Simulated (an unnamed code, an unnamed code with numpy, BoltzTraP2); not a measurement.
## Ga2AsP (invented, CuAu-ordered zincblende type): electron mobility, acoustic against temperature, fitted and tested on a withheld row

System: Ga2AsP (invented, CuAu-ordered zincblende type), 1 P, 1 As and 2 Ga in the cell, space group P-4m2. Cell as run: a = 3.922, b = 3.922, c = 5.548 Å, angles 90.0, 90.0, 90.0°, 4 atoms. From the study “What limits the mobility in Ga2AsP (invented, CuAu-ordered zincblende type)”.

Method: DFT PBEsol, scalar-relativistic, plane waves, PAW (unnamed code). Settings shared by all rows: cutoff 420 eV. The relaxation-time mobilities include in-scattering, computed again from the inputs after a first pass without it. The continuum model cannot tell whether a carrier traps itself on a few atoms, as holes do in many halides and oxides. Two models stand side by side: the polaron model dresses the carrier and counts polar modes alone, while the relaxation-time model keeps the bare mass and adds acoustic and impurity scattering, so their mobilities need not agree. Hellwarth's formula also reads low where kT is well under the phonon energy, by about 3kT/2ħω. These are closed-form models on parabolic, isotropic bands, good for trends.

Models at n = N_ionised = 1e16 cm^-3; no intervalley or optical deformation scattering.

Results; the value marked ? is withheld:

| temperature (K) | electron mobility, acoustic (cm²/Vs) |
| --- | --- |
| 100 | 519000 |
| 150 | 285000 |
| 200 | 185000 |
| 300 | 101000 |
| 400 | 65800 |
| 500 | ? |
| 700 | 28500 |

Fit the rows given and predict the electron mobility, acoustic at temperature = 500 K.

**Law.** Phonon-limited mobilities often follow a power of the temperature over a limited range, a straight line of ln μ against ln T. Only rows from 200 K up are used. In symbols, ln μ = c0 + c1 ln T, with electron mobility, acoustic in cm²/Vs.

**Fit.** Least squares on 4 rows: the means are 5.88617 for ln T and 11.2508 for ln μ; the sums about the means are Sxx = 0.832076 and Sxy = -1.24218. So c1 = Sxy/Sxx = -1.4929 and c0 = 11.2508 − c1 × 5.88617 = 20.038.

| temperature (K) | ln T | ln μ | computed | fit | computed − fit |
| --- | --- | --- | --- | --- | --- |
| 200 | 5.2983 | 12.1281 | 185000 | 185010.5 | -10.5 |
| 300 | 5.7038 | 11.5229 | 101000 | 100992.0 | 8.0 |
| 400 | 5.9915 | 11.0944 | 65800 | 65728.6 | 71.4 |
| 700 | 6.5511 | 10.2577 | 28500 | 28505.8 | -5.8 |

The exponent is c1 = -1.49, so μ goes as T^-1.5 over this range. This recovers the T^(−3/2) law that the deformation-potential formula has built in.

**Prediction.** At temperature = 500 K, ln T = 6.2146, the fit gives ln μ = 10.7602, so the law predicts 47109.2 cm²/Vs. The computed value is 47100 cm²/Vs, 9.2 below the prediction (under 0.1 % of it). The row lies between fitted rows, so this is an interpolation.

Wall times in the study that this comes from, which may hold more runs than are used here (Ga2AsP, 4 atoms), all on 2 threads of Intel Xeon Platinum 8488C (Sapphire Rapids), shared host:

| program | run | level | k-mesh | cutoff | dense mesh | runs | wall time |
| --- | --- | --- | --- | --- | --- | --- | --- |
| unnamed code | SCF | PBEsol | 6×6×4 | 420 eV | – | 1 | 3.6 s |
| unnamed code | cell relaxation | PBEsol | 6×6×4 | 420 eV | – | 1 | 8.6 s |
| unnamed code | cell relaxation | PBEsol | 8×8×6 | 420 eV | – | 3 | 17 to 32 s each |
| unnamed code | SCF, dense-mesh levels and bands, from a saved state | PBEsol | 8×8×6 | 420 eV | 14×14×10 | 1 | 20 s |
| unnamed code | SCF and states at listed k-points, from a saved state | PBEsol | 8×8×6 | 420 eV | – | 1 | 19 s |
| BoltzTraP2 | BoltzTraP2 interpolation and integration | PBEsol | – | – | 14×14×10 | 1 | 4.5 s |
| unnamed code | relaxation of atoms and states at listed k-points | PBEsol | 6×6×4 | 420 eV | – | 6 | 5 to 15 s each |
| unnamed code | SCF | PBEsol, spin-orbit | 6×6×4 | 420 eV | – | 1 | 13 s |
| unnamed code | DFPT phonons | PBEsol | 8×8×6 | 420 eV | – | 1 | 3 min |

[Hosts, paths, dates, database ids (printed as entryN), source tags and the programs' standing remarks are cut or masked in the printed files.]
